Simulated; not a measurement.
**Quasi-harmonic thermodynamics of Yb (Fm-3m)**

Wanted: α(T), C_P(T) and B(T) of Yb in the quasi-harmonic approximation.

Method: DFT PBEsol, scalar-relativistic, plane waves, PAW, in the first sound run; inputs show where later runs differ.

## Step 1: The structure

The structure is cubic, space group Fm-3m (No. 225). The conventional cell has a = 5.486 Å, b = 5.486 Å, c = 5.486 Å, α = 90.00°, β = 90.00°, γ = 90.00°. Yb has 12 Yb at 3.88 Å nearest.

## Step 2: Probe on a coarse mesh

A cheap single point shows whether the cell is a metal or an insulator and how far it is from rest; that sets the k-mesh and the occupations of what follows.

File input.yaml:

```yaml
crystal:
  lattice:
    - [0.0, 2.7431, 2.7431]
    - [2.7431, 0.0, 2.7431]
    - [2.7431, 2.7431, 0.0]
  atoms:
    - { symbol: Yb, position: [0.0, 0.0, 0.0] }
kpoints:
  mp_grid: { grid: [6, 6, 6] }
hamiltonian:
  xc: pbesol
scf:
  occupations: { method: gaussian, width: 0.1 }
  lower_state_search: "off"
output:
  forces: true
  stress: true
  eigenvalues: true
```

Started as:

```sh
$ dft run input.yaml --threads 8 --pin off --max-ram 16384MiB --backend cpu --events-out ev --progress --plain --runs-dir out
```

Numbers of over 12 decimals in the logs are rounded to 6 here.

Output:

```text
Engine: dft, aarch64-unknown-linux-gnu
Pseudopotentials: kind: paw
Pseudopotential: Yb, paw, valence charge 24, recommended cutoff 420 eV (normal), Yb.paw
Functional definition: PBEsol
  exchange = pbesol_x
  correlation = pbesol_c
Crystal: 1 atoms, lattice volume = 41.281 Å³
Basis set: ecut = 420 eV, 869 PW (Γ), exchange–correlation on 54×54×54 points (8 copies of the dense FFT grid, shifted against one another)
Bands: 16, of which v1, the nominal top of the filled ones, is band 12 counted from 1 (11 counted from 0)
Symmetry: 48 space group operations
Space group: Fm-3m (ITA 225), of the structure as read, at distance tolerance 3.5e-5 Å
k-points: 16 of 216
Non-local potential: Yb, projectors of the file, l = 0: 3, l = 1: 2, l = 2: 2, l = 3: 3
PAW form: soft (Blöchl's): semilocal exchange-correlation on the pseudo side does not see the compensation charge
PAW frozen core: Yb, regenerated for the run's functional, and the local potential with it (the file was generated under x = pbe(κ = 0.804, μ = 0.219515), c = pbe(β = 0.066725))
PAW one-centre angular grid: Yb, 590 points (default); XC on 64 Gauss nodes
Initial density: superposition of atomic densities (neutral atoms: chi_scale 0, normalization atom), corrected by the library's trained network
Initial wavefunctions: pseudopotential atomic-orbital guess
Functional: x = pbesol(κ = 0.804, μ = 0.123457), c = pbesol(β = 0.046)
SCF iter   1: F=—  HF=-13676.392056 eV  |F-HF|=—  |Δ(HF+E_count)|=         —  Δρ=9.29e-3  dr2=3.24e-2  ethr=1.77e-3  ⟨swp⟩=5.4  Hψ=1214  notcnv=0
preconditioner: auto → none  [insulator: Δε(μ)=0.146 eV  Ē_g=9.690 eV  σ=0.100 eV  W_gap=0.70  n_scr=14 (ndim 8)  ℏωp=27.1 eV  f_vac=0.000  D(μ)=1.52/eV (n_scr^D=14)  ε∞_Penn≈8.8]
SCF iter   2: F=—  HF=-13676.382597 eV  |F-HF|=—  |Δ(HF+E_count)|=   9.46e-3  Δρ=2.84e-3  dr2=3.21e-3  ethr=1.35e-4  ⟨swp⟩=2.1  Hψ=600  notcnv=0
SCF iter   3: F=—  HF=-13676.381453 eV  |F-HF|=—  |Δ(HF+E_count)|=   1.14e-3  Δρ=8.04e-4  dr2=2.20e-4  ethr=1.34e-5  ⟨swp⟩=2.1  Hψ=412  notcnv=0
SCF iter   4: F=—  HF=-13676.381372 eV  |F-HF|=—  |Δ(HF+E_count)|=   8.02e-5  Δρ=1.19e-4  dr2=4.92e-6  ethr=9.17e-7  ⟨swp⟩=1.8  Hψ=295  notcnv=0
SCF iter   5: F=—  HF=-13676.381370 eV  |F-HF|=—  |Δ(HF+E_count)|=   2.40e-6  Δρ=3.87e-5  dr2=5.92e-7  ethr=2.05e-8  ⟨swp⟩=2.2  Hψ=455  notcnv=0
SCF iter   6: F=—  HF=-13676.381370 eV  |F-HF|=—  |Δ(HF+E_count)|=   1.13e-7  Δρ=1.47e-5  dr2=8.63e-8  ethr=4.17e-10  ⟨swp⟩=9.1  Hψ=1761  notcnv=0
SCF iter   7: F=-13676.381370 eV  HF=-13676.381370 eV  |F-HF|=2.71e-9  |Δ(HF+E_count)|=   6.31e-8  Δρ=2.80e-6  dr2=2.66e-9  ethr=3.60e-10  ⟨swp⟩=5.6  Hψ=1099  notcnv=0
SCF 1 converged in 7 iterations: F = -13676.381370 eV  dr2 = 2.66e-9
  greatest PAW one-centre occupation: 0.997 electrons in one spin orbital (limit 2), on the Yb atom at site 0 (counted from 0), in its partial waves of l = 0
SCF converged after 7 iterations
Free energy (F): -13676.381370 eV
Harris-Foulkes:  -13676.381370 eV  (|F-HF|=2.71e-9)
Internal energy: -13676.371690 eV  (E = F + TS)
E sigma→0 (E₀):  -13676.376530 eV
Entropy (-TS):   -0.009680 eV (-9.680 meV/atom)
Fermi energy:    8.898187 eV
--- Per-component energies (eV) ---
  E_band       = -42.126132
  E_kinetic    = 350.817290
  E_local      = -6582.897623  (includes V_loc(G=0)·N_el)
  E_nonlocal   = 559.744881
  E_hartree    = 2859.852759
  E_xc         = -159.799261
  E_vxc        = -199.756425  (∫ρ·V_xc dr)
  E_paw        = -7239.455405  (= ΣΔE_a)
  E_vpaw       = 110.265767  (= ΣTr[D̂ρ^β])
  E_aug_tail   = 0.000002  (compensation charges beyond the density's cutoff)
  E_ewald      = -3465.763528
  E_core_change = 1.129194  (= ΣΔE_core)
  E_smearing   = -0.009680  (= −TS)
  E_closure    = -0.000000  (closes the sum)
  Σ components = -13676.381370   (vs F -13676.381370, Δ=0.00e0)
--- Forces (eV/Å), atoms counted from 1 ---
  atom   1  Yb     0.00000000    -0.00000000     0.00000000
  max |Σ_I F_I| component: 1.03e-32 eV/Å
--- Stress (GPa, compression-positive) ---
       -3.293935       0.000000       0.000000
        0.000000      -3.293935       0.000000
        0.000000       0.000000      -3.293935
  P = ⅓ Tr σ = -3.2939 GPa (-32.939 kbar)
--- Band table (eV; the first three rows and the last of 16) ---
  k-point 0: bands = [... 8 lower, 8.5525, 8.6298, 8.6298, 8.6298, 11.6684, 11.6684, 11.6684, 13.5194]
  k-point 1: bands = [... 8 lower, 8.5637, 8.6065, 8.6065, 8.6305, 10.9928, 11.8762, 11.8762, 13.3185]
  k-point 2: bands = [... 8 lower, 8.5614, 8.5989, 8.5989, 8.6319, 9.8433, 11.7059, 11.7059, 13.9896]
  k-point 15: bands = [... 8 lower, 8.5580, 8.5841, 8.5951, 8.7552, 9.4234, 9.9161, 11.9986, 15.0775]
```

Elapsed: 0.98 s, on 8 threads of Arm Neoverse V1, shared host; peak memory 0.31 GiB; 1.9 s of CPU time.

The column dr2 measures how far the density is from self-consistency, as an energy; F and HF (Harris–Foulkes) agree once it is small.

Numbers from this step:

```yaml
pressure: -3.294 GPa
volume_per_atom: 41.28 Å³/atom
gap_on_the_k_mesh: 0.1122 eV
```

The start is under -3.3 GPa at this level and looks like an insulator or semiconductor on this mesh.

## Step 3: Relaxation

The vibrations must be taken about the equilibrium of this functional, not about the starting cell, so the structure is relaxed.

input.yaml, the sections that differ from step 2:

```yaml
kpoints:
  mp_grid: { grid: [12, 12, 12] }
scf:
  occupations: { method: gaussian, width: 0.01 }
  lower_state_search: "off"
relax:
  adjacent_minimum: "off"
  f_tol: 0.005
  max_steps: 80
  cell: { stress_tol: 0.05 }
# crystal, hamiltonian, output: as in step 2
```

Output:

```text
[...]
Crystal: 1 atoms, lattice volume = 41.281 Å³
Basis set: ecut = 420 eV, 869 PW (Γ), exchange–correlation on 54×54×54 points (8 copies of the dense FFT grid, shifted against one another)
Bands: 16, of which v1, the nominal top of the filled ones, is band 12 counted from 1 (11 counted from 0)
Symmetry: 48 space group operations
[...]
k-points: 72 of 1728
[...]
SCF iter   1: F=—  HF=-13676.410469 eV  |F-HF|=—  |Δ(HF+E_count)|=         —  Δρ=1.09e-2  dr2=4.18e-2  ethr=1.77e-3  ⟨swp⟩=5.1  Hψ=5970  notcnv=0
[...]
SCF iter   7: F=-13676.398279 eV  HF=-13676.398279 eV  |F-HF|=6.94e-9  |Δ(HF+E_count)|=   2.20e-8  Δρ=3.85e-6  dr2=4.99e-9  ethr=1.18e-10  ⟨swp⟩=5.0  Hψ=4592  notcnv=0
SCF 1 converged in 7 iterations: F = -13676.398279 eV  dr2 = 4.99e-9
[...]
relax step   1: F+E_penalty+E_count = -13676.39827859 eV  Δ(F+E_penalty+E_count) = +0.000e0 eV  max|allowed force component| = 0.000e0 eV/Å  Δτ_max = 0.0000 Å  P = -3.388 GPa  Ω = 41.281 Å³  (7 SCF iters, dr2 threshold 1.00e-7 eV, accepted)
Crystal: 1 atoms, lattice volume = 37.849 Å³
Basis set: ecut = 420 eV, 725 PW (Γ), exchange–correlation on 54×54×54 points (8 copies of the dense FFT grid, shifted against one another)
[...]
iter 1 solved again at ethr=3.18e-4 eV; its pass at ethr=3.10e-3 eV (dr2=7.64e-2 eV) is discarded
[...]
SCF iter   7: F=-13676.462827 eV  HF=-13676.462827 eV  |F-HF|=6.11e-9  |Δ(HF+E_count)|=   4.25e-8  Δρ=2.93e-6  dr2=2.83e-9  ethr=4.17e-10  ⟨swp⟩=5.8  Hψ=5231  notcnv=0
SCF 2 converged in 7 iterations: F = -13676.462827 eV  dr2 = 2.83e-9
relax step   2: F+E_penalty+E_count = -13676.46282709 eV  Δ(F+E_penalty+E_count) = -6.455e-2 eV  max|allowed force component| = 0.000e0 eV/Å  Δτ_max = 0.0000 Å  P = -2.457 GPa  Ω = 37.849 Å³  energy of the carried Pulay correction = +1.127e-3 eV  (7 SCF iters, dr2 threshold 1.00e-7 eV, accepted)
Crystal: 1 atoms, lattice volume = 32.432 Å³
Basis set: ecut = 420 eV, 609 PW (Γ), exchange–correlation on 54×54×54 points (8 copies of the dense FFT grid, shifted against one another)
[...]
SCF iter   8: F=-13676.507535 eV  HF=-13676.507535 eV  |F-HF|=1.21e-8  |Δ(HF+E_count)|=   3.22e-8  Δρ=7.95e-7  dr2=1.10e-10  ethr=4.44e-11  ⟨swp⟩=5.1  Hψ=4622  notcnv=0
SCF 3 converged in 8 iterations: F = -13676.507535 eV  dr2 = 1.10e-10
relax step   3: F+E_penalty+E_count = -13676.50753455 eV  Δ(F+E_penalty+E_count) = -4.471e-2 eV  max|allowed force component| = 0.000e0 eV/Å  Δτ_max = 0.0000 Å  P = +0.253 GPa  Ω = 32.432 Å³  energy of the carried Pulay correction = +3.301e-3 eV  (8 SCF iters, dr2 threshold 1.00e-7 eV, accepted)
[...]
relax step   4: F+E_penalty+E_count = -13676.50766554 eV  Δ(F+E_penalty+E_count) = -1.310e-4 eV  max|allowed force component| = 0.000e0 eV/Å  Δτ_max = 0.0000 Å  P = -0.027 GPa  Ω = 32.870 Å³  energy of the carried Pulay correction = +3.103e-3 eV  (6 SCF iters, dr2 threshold 1.00e-7 eV, accepted)
[...]
relax step   5: F+E_penalty+E_count = -13676.50632868 eV  Δ(F+E_penalty+E_count) = +1.337e-3 eV  max|allowed force component| = 0.000e0 eV/Å  Δτ_max = 0.0000 Å  P = -0.095 GPa  Ω = 32.870 Å³  stress off target by 9.48e-2 GPa  SCF on the basis re-selected at this cell (its energy is not comparable with the rows above)  (6 SCF iters)
[...]
relax step   6: F+E_penalty+E_count = -13676.50641385 eV  Δ(F+E_penalty+E_count) = -8.517e-5 eV  max|allowed force component| = 0.000e0 eV/Å  Δτ_max = 0.0000 Å  P = +0.009 GPa  Ω = 32.720 Å³  energy of the carried Pulay correction = +4.488e-5 eV  (6 SCF iters, dr2 threshold 2.25e-8 eV, accepted)
Basis set: ecut = 420 eV, 609 PW (Γ), exchange–correlation on 48×48×48 points (8 copies of the dense FFT grid, shifted against one another)
[...]
SCF iter   1: F=—  HF=-13676.506368 eV  |F-HF|=—  |Δ(HF+E_count)|=         —  Δρ=5.28e-6  dr2=1.22e-9  ethr=4.48e-8  ⟨swp⟩=5.4  Hψ=11179  notcnv=0
eigensolver tolerance schedule: the retry pair's looser diagonalisation over-reported the residual by 8790.10 of it (diagonalisation noise at 0.15 of the residual, at the tolerance the schedule requests for it); recorded, not acted on — ethr = c·dr2/N_el stays at c = 1.0e-1
[...]
SCF iter   2: F=—  HF=-13676.506366 eV  |F-HF|=—  |Δ(HF+E_count)|=   1.32e-6  Δρ=3.74e-6  dr2=1.96e-9  ethr=5.10e-12  ⟨swp⟩=4.1  Hψ=3429  notcnv=0
[...]
SCF iter   9: F=-13676.506366 eV  HF=-13676.506366 eV  |F-HF|=1.82e-12  |Δ(HF+E_count)|=  5.46e-12  Δρ=5.06e-10  dr2=5.14e-17  ethr=1.00e-12  ⟨swp⟩=3.9  Hψ=4676  notcnv=0
SCF 7 converged in 9 iterations: F = -13676.506366 eV  dr2 = 5.14e-17
relax step   7: F+E_penalty+E_count = -13676.50636636 eV  Δ(F+E_penalty+E_count) = +4.748e-5 eV  max|allowed force component| = 0.000e0 eV/Å  Δτ_max = 0.0000 Å  P = +0.008 GPa  Ω = 32.720 Å³  stress off target by 7.70e-3 GPa  SCF on the basis re-selected at this cell (its energy is not comparable with the rows above)  (9 SCF iters)
[...]
SCF converged after 9 iterations
Free energy (F): -13676.506366 eV
[...]
Internal energy: -13676.506325 eV  (E = F + TS)
E sigma→0 (E₀):  -13676.506345 eV
Entropy (-TS):   -0.000042 eV (-0.042 meV/atom)
Fermi energy:    11.739293 eV
[...]
--- Stress (GPa, compression-positive) ---
        0.007699      -0.000000      -0.000000
       -0.000000       0.007699      -0.000000
       -0.000000       0.000000       0.007699
  P = ⅓ Tr σ = 0.0077 GPa (0.077 kbar)
--- Band table (eV; the first three rows and the last of 72) ---
  k-point 0: bands = [... 8 lower, 11.3124, 11.4325, 11.4325, 11.4325, 14.6578, 14.6578, 14.6578, 17.0112]
  k-point 1: bands = [... 8 lower, 11.3169, 11.4212, 11.4212, 11.4328, 14.4283, 14.7502, 14.7502, 16.8989]
  k-point 2: bands = [... 8 lower, 11.3292, 11.3946, 11.3946, 11.4335, 13.8934, 14.9290, 14.9290, 16.7450]
  k-point 71: bands = [... 8 lower, 11.3403, 11.3403, 11.3759, 11.6957, 12.5846, 12.5846, 14.8468, 19.2829]
--- Relaxed structure (5 steps of the walk, 5 accepted, 2 SCFs on fresh bases) ---
  F+E_penalty+E_count = -13676.50636636 eV   max|allowed force component| = 0.000e0 eV/Å   (the final SCF, on the basis selected at the relaxed cell)
  cell:  # Å, volume = 32.7202 Å³
    - [0, 2.538606, 2.538606]
    - [2.538606, 0, 2.538606]
    - [2.538606, 2.538606, 0]
  atoms:
    - { symbol: Yb, position: [0.0, 0.0, 0.0] }
```

Run time: 3.6 s. Hardware: 8 threads; peak memory 0.39 GiB; 22 s of CPU time.

Step by step:

```
step  energy less that of the first step (eV)  largest force component (eV/Å)  pressure (GPa)  volume (Å³)
   1                                   0.0000                          0.0000           -3.39        41.28
   2                                  -0.0645                          0.0000           -2.46        37.85
   3                                  -0.1093                          0.0000            0.25        32.43
   4                                  -0.1094                          0.0000           -0.03        32.87
  5*                                  -0.1081                          0.0000           -0.09        32.87
   6                                  -0.1081                          0.0000            0.01        32.72
  7*                                  -0.1081                          0.0000            0.01        32.72
```

Relaxation steps marked * repeat the geometry before them on a plane-wave basis chosen anew for their cell, so energy and pressure can jump there.

| conventional cell, symmetrised | before | after | change |
| --- | --- | --- | --- |
| a (Å) | 5.486 | 5.077 | -7.5 % |
| b (Å) | 5.486 | 5.077 | -7.5 % |
| c (Å) | 5.486 | 5.077 | -7.5 % |
| volume (Å³/atom) | 41.28 | 32.72 | -20.7 % |

The relaxed structure:

```
Yb
1.0
     0.00000    2.53861    2.53861
     2.53861    0.00000    2.53861
     2.53861    2.53861    0.00000
Yb
1
Cartesian
  0.0000 0.0000 0.0000
```

This step gave:

```yaml
pressure: 0.007699 GPa
volume_per_atom: 32.72 Å³/atom
gap_on_the_k_mesh: 0 eV
```

The relaxation ends with a pressure of 0.01 GPa.

(Part 1 of 4 ends here.)

[Logs are printed without paths, hosts, clocks, repeated set-up lines and the standing remarks that a program may print on its own settings, such as how far it seeks lower states.]

[Hosts, paths, dates, database ids (printed as entryN), source tags and the programs' standing remarks are cut or masked in the printed files.]

[A step with changed settings may run another functional than the one named; its input shows which.]
